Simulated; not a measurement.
# Lattice dynamics of CsTe4Cl (built on the sites of a database entry of KClO4)

Aim: the vibrations of CsTe4Cl (built on the sites of a database entry of KClO4), their spectra, and whether the structure is stable.

Program: an electronic-structure code. Level of theory: DFT PBE, scalar-relativistic, plane waves, norm-conserving pseudopotentials. Results are calculated unless marked as measured.

The structure was built from a prototype and need not be the compound's stable phase.

**1. Set-up**

The structure is cubic, space group F-43m (No. 216). The conventional cell has a = 9.505 Å, b = 9.505 Å, c = 9.505 Å, α = 90.00°, β = 90.00°, γ = 90.00°. Cs has 12 Te at 3.93 Å nearest. Nearest to Cl lie 4 Te at 2.09 Å. Te has 1 Cl at 2.09 Å and 3 Cs at 3.93 Å nearest. Farther neighbours and most contacts between anions are not listed.

**2. Coarse relaxation**

A rough relaxation comes first, because large forces or stress need no tight tolerances yet.

File input.yaml:

```yaml
crystal:
  lattice:
    - [0.0, 4.7523, 4.7523]
    - [4.7523, 0.0, 4.7523]
    - [4.7523, 4.7523, 0.0]
  atoms:
    - { symbol: Cs, position: [0.5, 0.5, 0.5] }
    - { symbol: Cl, position: [0.0, 0.0, 0.0] }
    - { symbol: Te, position: [0.127, 0.127, 0.127] }
    - { symbol: Te, position: [0.619, 0.127, 0.127] }
    - { symbol: Te, position: [0.127, 0.127, 0.619] }
    - { symbol: Te, position: [0.127, 0.619, 0.127] }
kpoints:
  mp_grid: { grid: [4, 4, 4] }
hamiltonian:
  xc: pbe
  pseudopotentials: { kind: nc }
scf:
  occupations: { method: gaussian, width: 0.1 }
output:
  forces: true
  stress: true
  eigenvalues: true
relax:
  adjacent_minimum: "off"
  f_tol: 0.05
  max_steps: 80
  cell: { stress_tol: 0.5 }
```

Started as:

```
$ dft run input.yaml --threads 4 --pin off --max-ram 14336MiB --backend cpu --events-out ev --progress --plain --runs-dir out
```

Numbers of over 12 decimals in the logs are rounded to 6 here.

The log of the run:

```text
The last accepted step is kept in <dir> (removed where the run ends without a failure and the disk answers)
Engine: dft, aarch64-unknown-linux-gnu
Pseudopotentials: kind: nc
Pseudopotential: Cs, nc, valence charge 9, recommended cutoff 680.284656 eV (normal), Cs.nc.paw
[...]
- [0, 5.521438, 5.521438]
    - [5.521438, 0, 5.521438]
    - [5.521438, 5.521438, 0]
  atoms:
    - { symbol: Cs, position: [0.5, 0.5, 0.5] }
    - { symbol: Cl, position: [-2.433521278786848e-19, 2.43352127878685e-19, -3.0419015984835443e-19] }
    - { symbol: Te, position: [0.149371, 0.149371, 0.149371] }
    - { symbol: Te, position: [0.551887, 0.149371, 0.149371] }
    - { symbol: Te, position: [0.149371, 0.149371, 0.551887] }
    - { symbol: Te, position: [0.149371, 0.551887, 0.149371] }
[key lines of the parts left out:]
SCF converged after 3 iterations
Free energy (F): -12936.101865 eV
Fermi energy:    3.370016 eV
P = ⅓ Tr σ = -0.1436 GPa (-1.436 kbar)
```

Elapsed: 95 s, on 4 threads of Arm Neoverse V2, shared host; peak memory 2 GiB; 5.7 min of CPU time.

Relaxation path:

| step | energy less that of the first step (eV) | largest force component (eV/Å) | pressure (GPa) | volume (Å³) |
| --- | --- | --- | --- | --- |
| 1 | 0.0000 | 5.4242 | 22.08 | 214.66 |
| 2 | -5.8020 | 1.5229 | 12.62 | 226.49 |
| 3 | -7.8830 | 1.0149 | 5.29 | 260.60 |
| 4 | -8.8326 | 0.1942 | 1.16 | 290.45 |
| 5 | -8.8823 | 0.0468 | -0.15 | 299.96 |
| 6* | -9.0764 | 0.0465 | 1.71 | 299.96 |
| 7 | -9.1796 | 0.0322 | 0.95 | 312.19 |
| 8 | -9.2372 | 0.0074 | -0.13 | 336.66 |
| 9* | -9.2379 | 0.0074 | -0.14 | 336.66 |

Relaxation steps marked * repeat the geometry before them on a plane-wave basis chosen anew for their cell, so energy and pressure can jump there.

Forces are held to the 24 operations that the run works with; a distortion that breaks them can't arise in this run.

```
     cell as run  before  after   change
           a (Å)   6.721  7.808  +16.2 %
           b (Å)   6.721  7.808  +16.2 %
           c (Å)   6.721  7.808  +16.2 %
volume (Å³/atom)   35.78  56.11  +56.8 %
```

The atoms that moved most (Å, as changes of fractional coordinates times the final cell):

| atom | dx | dy | dz | length |
| --- | --- | --- | --- | --- |
| Te4 | 0.247 | -0.247 | -0.247 | 0.428 |
| Te5 | -0.247 | -0.247 | 0.247 | 0.428 |
| Te6 | -0.247 | 0.247 | -0.247 | 0.428 |
| Te3 | 0.247 | 0.247 | 0.247 | 0.428 |

This step gave:

* pressure: -0.1436 GPa
* volume per atom: 56.11 Å³
* gap on the k-mesh: 0 eV

In this step the volume went from 35.78 to 56.11 Å³/atom.

**3. Bringing the structure to rest**

Harmonic phonons are second derivatives at a point where the forces vanish, and they are wanted at zero stress, so atoms and cell are relaxed first.

File input.yaml:

```yaml
crystal:
  lattice:
    - [0.0, 5.5214375974, 5.5214375974]
    - [5.5214375974, 0.0, 5.5214375974]
    - [5.5214375974, 5.5214375974, 0.0]
  atoms:
    - { symbol: Cs, position: [0.5, 0.5, 0.5] }
    - { symbol: Cl, position: [0.0, 0.0, 0.0] }
    - { symbol: Te, position: [0.1493711658, 0.1493711658, 0.1493711658] }
    - { symbol: Te, position: [0.5518865026, 0.1493711658, 0.1493711658] }
    - { symbol: Te, position: [0.1493711658, 0.1493711658, 0.5518865026] }
    - { symbol: Te, position: [0.1493711658, 0.5518865026, 0.1493711658] }
kpoints:
  mp_grid: { grid: [6, 6, 6] }
hamiltonian:
  xc: pbe
  pseudopotentials: { kind: nc }
scf:
  occupations: { method: gaussian, width: 0.1 }
output:
  forces: true
  stress: true
  eigenvalues: true
relax:
  adjacent_minimum: "off"
  f_tol: 0.005
  max_steps: 80
  cell: { stress_tol: 0.05 }
```

The log of the run:

```text
[...]
Crystal: 6 atoms, lattice volume = 336.656 Å³
Basis set: ecut = 1120 eV, 28763 PW (Γ), exchange–correlation on 180×180×180 points (8 copies of the dense FFT grid, shifted against one another)
Bands: 48, of which v1, the nominal top of the filled ones, is band 40 counted from 1 (39 counted from 0)
Symmetry: 24 space group operations
[...]
cell:  # Å, volume = 332.7206 Å³
    - [0, 5.499838, 5.499838]
    - [5.499838, 0, 5.499838]
    - [5.499838, 5.499838, 0]
  atoms:
    - { symbol: Cs, position: [0.500000, 0.500000, 0.500000] }
    - { symbol: Cl, position: [-1.0472655870115893e-19, 0, 0] }
    - { symbol: Te, position: [0.149166, 0.149166, 0.149166] }
    - { symbol: Te, position: [0.552503, 0.149166, 0.149166] }
    - { symbol: Te, position: [0.149166, 0.149166, 0.552503] }
    - { symbol: Te, position: [0.149166, 0.552503, 0.149166] }
[key lines of the parts left out:]
SCF converged after 4 iterations
Free energy (F): -12936.107809 eV
Fermi energy:    3.466063 eV
P = ⅓ Tr σ = 0.0004 GPa (0.004 kbar)
```

Wall time 2.2 min (4 threads); peak memory 2.2 GiB; 8.4 min of CPU time.

The steps of the relaxation:

| step | energy less that of the first step (eV) | largest force component (eV/Å) | pressure (GPa) | volume (Å³) |
| --- | --- | --- | --- | --- |
| 1 | 0.0000 | 0.0051 | -0.15 | 336.66 |
| 2 | -0.0013 | 0.0132 | -0.06 | 334.70 |
| 3 | -0.0018 | 0.0171 | 0.00 | 332.01 |
| 4 | -0.0019 | 0.0003 | 0.00 | 332.72 |
| 5* | -0.0018 | 0.0003 | 0.00 | 332.72 |

Relaxation steps marked * repeat the geometry before them on a plane-wave basis chosen anew for their cell, so energy and pressure can jump there.

The run keeps the 24 symmetry operations that it works with, so distortions that break them were not tested.

| conventional cell, symmetrised | before | after | change |
| --- | --- | --- | --- |
| a (Å) | 11.043 | 11.000 | -0.4 % |
| b (Å) | 11.043 | 11.000 | -0.4 % |
| c (Å) | 11.043 | 11.000 | -0.4 % |
| volume (Å³/atom) | 56.11 | 55.45 | -1.2 % |

Final coordinates:

```xyz
6
Lattice="0.0000 5.4998 5.4998 5.4998 0.0000 5.4998 5.4998 5.4998 0.0000" Properties=species:S:1:pos:R:3 pbc="T T T"
Cs    5.4998    5.4998    5.4998
Cl    0.0000    0.0000    0.0000
Te    1.6408    1.6408    1.6408
Te    1.6408    3.8591    3.8591
Te    3.8591    3.8591    1.6408
Te    3.8591    1.6408    3.8591
```

This step gave:

* pressure: 4.47e-4 GPa
* volume per atom: 55.45 Å³

In this step the volume went from 56.11 to 55.45 Å³/atom.

**4. Tight relaxation**

Phonons need a cell at rest on their own settings, so the relaxation is repeated with tight tolerances on forces and stress, using the mesh and the filling of the phonon run that follows.

File input.yaml:

```yaml
crystal:
  lattice:
    - [0.0, 5.4998378745, 5.4998378745]
    - [5.4998378745, 0.0, 5.4998378745]
    - [5.4998378745, 5.4998378745, 0.0]
  atoms:
    - { symbol: Cs, position: [0.5, 0.5, 0.5] }
    - { symbol: Cl, position: [0.0, 0.0, 0.0] }
    - { symbol: Te, position: [0.1491655776, 0.1491655776, 0.1491655776] }
    - { symbol: Te, position: [0.5525032671, 0.1491655776, 0.1491655776] }
    - { symbol: Te, position: [0.1491655776, 0.1491655776, 0.5525032671] }
    - { symbol: Te, position: [0.1491655776, 0.5525032671, 0.1491655776] }
kpoints:
  mp_grid: { grid: [6, 6, 6] }
hamiltonian:
  xc: pbe
  pseudopotentials: { kind: nc }
scf:
  occupations: { method: methfessel_paxton, width: 0.2 }
output:
  forces: true
  stress: true
  eigenvalues: true
  write_density: true
  write_potential: true
  elf: true
  volumetric_format: npy
relax:
  adjacent_minimum: "off"
  f_tol: 0.001
  max_steps: 60
  cell: { stress_tol: 0.01 }
```

The log of the run:

```text
[...]
Crystal: 6 atoms, lattice volume = 332.721 Å³
Basis set: ecut = 1120 eV, 28475 PW (Γ), exchange–correlation on 180×180×180 points (8 copies of the dense FFT grid, shifted against one another)
Bands: 48, of which v1, the nominal top of the filled ones, is band 40 counted from 1 (39 counted from 0)
Symmetry: 24 space group operations
[...]
cell:  # Å, volume = 332.1819 Å³
    - [0, 5.496868, 5.496868]
    - [5.496868, 0, 5.496868]
    - [5.496868, 5.496868, 0]
  atoms:
    - { symbol: Cs, position: [0.5, 0.5, 0.5] }
[...]
- { symbol: Te, position: [0.149120, 0.149120, 0.149120] }
    - { symbol: Te, position: [0.552641, 0.149120, 0.149120] }
    - { symbol: Te, position: [0.149120, 0.149120, 0.552641] }
    - { symbol: Te, position: [0.149120, 0.552641, 0.149120] }
[key lines of the parts left out:]
SCF converged after 6 iterations
Free energy (F): -12936.088133 eV
Fermi energy:    3.469198 eV
P = ⅓ Tr σ = 0.0020 GPa (0.020 kbar)
```

It took 2.1 min on 4 threads; peak memory 2.2 GiB.

Little changed from the start: no atom moved by 0.005 Å and no cell edge by 0.1 %.

Numbers from this step:

* pressure: 0.002013 GPa
* volume per atom: 55.36 Å³

Electrostatic potential energy in the ac plane of the cell as run, not the conventional one, at fractional y = 0.149, with atoms of Te within 0.2 Å of it. With pseudopotentials it is smooth inside the atoms' cores, unlike the true potential.

Values in eV, 12 rows by 16 columns, each cell a mean:
```
  2   5   5   3   3   5   6   7   6   4   2   3   5   5   2  -1
  3   5   7   7   7   7   7   7   7   7   7   7   7   7   6   4
  3   4   6   7   7   7   7   7   7   7   7   7   7   7   7   5
 -8 -16  -9   2   6   7   7   7   6   6   6   7   7   7   6   2
-21 -61 -66 -34  -3   6   7   7   6   6   6   6   7   7   6   2
 -7 -47 -76 -70 -24   2   6   7   7   6   6   6   7   7   7   5
  4  -5 -28 -39 -20  -1   5   7   7   7   7   7   7   7   7   7
  4   2   1  -1  -1   2   3   3   5   6   7   7   7   7   7   6
-10 -23 -17  -3   3   2  -5 -19 -21  -7   3   7   7   7   6   2
-21 -63 -72 -43  -7   2  -7 -46 -74 -59 -20   2   7   7   6   2
 -5 -40 -73 -70 -27  -1   1 -21 -62 -76 -50  -8   4   6   6   5
  4  -2 -19 -29 -16   0   5   3  -9 -27 -25  -7   3   5   3   3
```
Columns run along a (7.8 Å; values clipped at the 3rd and 97th percentile), rows up along c (7.8 Å). Atoms in or near the plane, at fractional coordinates: Te at (0.15, 0.15), Te at (0.55, 0.15), Te at (0.15, 0.55).

ELF in the ac plane of the cell as run, not the conventional one, at fractional y = 0.149, with atoms of Te within 0.2 Å of it. It is the smooth field of the valence electrons, not physical close to the nuclei.

Ten even steps from '0' (0.00) to '9' (0.82), each cell a mean:
```
8523789972269987424899
9731368972126887313799
8741125652002565201478
5431001221000122100134
2221000000000000000012
4344321000000000001234
5445675200000000002577
5233588630000000002688
5343359951000000001589
7330336972000000000269
8533335872000000000026
5643324762100000000012
3554334653222100001222
6555444555677530002577
8765444456789962002699
7544443444456985101589
5233344443233587200268
5332334443333356300137
5330234554330335411113
3433334655433434423432
3343325755653324324775
5335557863587555425898
```
Columns run along a (7.8 Å), rows up along c (7.8 Å). Atoms in or near the plane, at fractional coordinates: Te at (0.15, 0.15), Te at (0.55, 0.15), Te at (0.15, 0.55).

Valence density in the ac plane of the cell as run, not the conventional one, at fractional y = 0.149, with atoms of Te within 0.2 Å of it. It is the smooth field of the valence electrons, not physical close to the nuclei.

Values in units of 1e0 e/Å³, 12 rows by 16 columns, each cell a mean:
```
0.4 0.2 0.1 0.2 0.2 0.1 0.1 0.1 0.1 0.2 0.2 0.2 0.1 0.2 0.4 0.6
0.3 0.2 0.1 0.0 0.0 0.0 0.0 0.0 0.0 0.0 0.0 0.0 0.0 0.1 0.2 0.3
0.2 0.2 0.1 0.0 0.0 0.0 0.0 0.0 0.0 0.0 0.0 0.0 0.0 0.0 0.1 0.1
0.5 0.7 0.5 0.2 0.1 0.0 0.0 0.0 0.0 0.0 0.0 0.0 0.0 0.0 0.1 0.2
1.0 6.2 6.8 2.6 0.4 0.1 0.0 0.0 0.0 0.0 0.0 0.0 0.0 0.0 0.1 0.2
0.5 4.2 6.9 8.3 1.3 0.3 0.1 0.0 0.0 0.0 0.0 0.0 0.0 0.0 0.0 0.1
0.2 0.4 1.8 2.6 0.9 0.3 0.1 0.1 0.0 0.0 0.0 0.0 0.0 0.0 0.0 0.1
0.2 0.2 0.3 0.3 0.3 0.2 0.2 0.2 0.2 0.1 0.0 0.0 0.0 0.0 0.1 0.1
0.6 1.1 0.9 0.3 0.2 0.2 0.4 0.9 1.2 0.5 0.2 0.1 0.0 0.0 0.1 0.2
0.9 6.9 7.2 3.6 0.5 0.2 0.4 3.2 8.3 5.9 1.2 0.2 0.1 0.0 0.1 0.2
0.4 3.2 6.9 8.3 1.3 0.3 0.3 1.2 6.0 8.4 4.0 0.5 0.1 0.1 0.1 0.1
0.2 0.3 1.0 1.6 0.8 0.3 0.2 0.2 0.6 1.6 1.2 0.4 0.2 0.2 0.4 0.3
```
Columns run along a (7.8 Å), rows up along c (7.8 Å). Atoms in or near the plane, at fractional coordinates: Te at (0.15, 0.15), Te at (0.55, 0.15), Te at (0.15, 0.55).

The largest force component left is 0.71 meV/Å and the pressure is 0.002 GPa, within the tolerances set. The cell now holds 55.36 Å³/atom.

[end of part 1 of 2]

[Logs are printed without paths, hosts, clocks, repeated set-up lines and the standing remarks that a program may print on its own settings, such as how far it seeks lower states.]

[Hosts, paths, dates, database ids (printed as entryN), source tags and the programs' standing remarks are cut or masked in the printed files.]
